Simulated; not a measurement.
# Calculated records

```
Simulated STM of Mo(111)
1.0
     4.45477    0.00000    0.00000
    -2.22739    3.85795    0.00000
     0.00000    0.00000   25.18394
Mo
10
Direct
  0.00000 0.00000 0.33752
  0.66667 0.33333 0.37362
  0.33333 0.66667 0.40973
  0.00000 0.00000 0.44037
  0.66667 0.33333 0.47820
  0.33333 0.66667 0.51718
  0.00000 0.00000 0.55173
  0.66667 0.33333 0.59236
  0.33333 0.66667 0.62099
  0.00000 0.00000 0.64922
# method: plane-wave DFT, r2SCAN, built-in PAW; Tersoff-Hamann images (and 1 further level or step)
# program: unnamed code
# settings of one run: cutoff 500 eV, 18×18×1 k-mesh, Fermi-Dirac occupations, smearing width 0.05 eV, surface Mo(111), biases (-0.1, -0.5, -1, 0.1, 0.5, 1) V, heights (3, 5) Å, PAW set soft 2
# cost: 4 runs, 3.2 min in all on 4 threads of Intel Xeon Platinum 8488C (Sapphire Rapids), shared host (the runs of this entry)
# notes: The program’s warnings: xc potential rough in thin density. Windows of 0.1 eV or less hold few states of the mesh, so their images are sensitive to sampling. The in-plane cell was held at the value typed in, not relaxed. Spin-orbit coupling is left out, which matters for the bands of elements this heavy.
# work function: 4.02 eV
# filled states, sample bias -0.1 V, setpoint the mean density at 3 Å: corrugation 0.42 Å, highest over Mo
# filled states, sample bias -0.1 V, setpoint the mean density at 5 Å: corrugation 0.24 Å, highest over Mo
# filled states, sample bias -0.5 V, setpoint the mean density at 3 Å: corrugation 0.23 Å, highest over Mo
# filled states, sample bias -0.5 V, setpoint the mean density at 5 Å: corrugation 0.093 Å, highest over Mo
# filled states, sample bias -1 V, setpoint the mean density at 3 Å: corrugation 0.20 Å, highest over Mo
# filled states, sample bias -1 V, setpoint the mean density at 5 Å: corrugation 0.052 Å, highest over Mo
# empty states, sample bias +0.1 V, setpoint the mean density at 3 Å: corrugation 0.41 Å, highest over Mo
# empty states, sample bias +0.1 V, setpoint the mean density at 5 Å: corrugation 0.19 Å, highest over Mo
# empty states, sample bias +0.5 V, setpoint the mean density at 3 Å: corrugation 0.33 Å, highest over Mo
# empty states, sample bias +0.5 V, setpoint the mean density at 5 Å: corrugation 0.13 Å, highest over Mo
# empty states, sample bias +1 V, setpoint the mean density at 3 Å: corrugation 0.36 Å, highest over Mo
# empty states, sample bias +1 V, setpoint the mean density at 5 Å: corrugation 0.077 Å, highest over Mo
```

[Logs are printed without paths, hosts, clocks, repeated set-up lines and the standing remarks that a program may print on its own settings, such as how far it seeks lower states.]

[Hosts, paths, dates, database ids (printed as entryN), source tags and the programs' standing remarks are cut or masked in the printed files.]
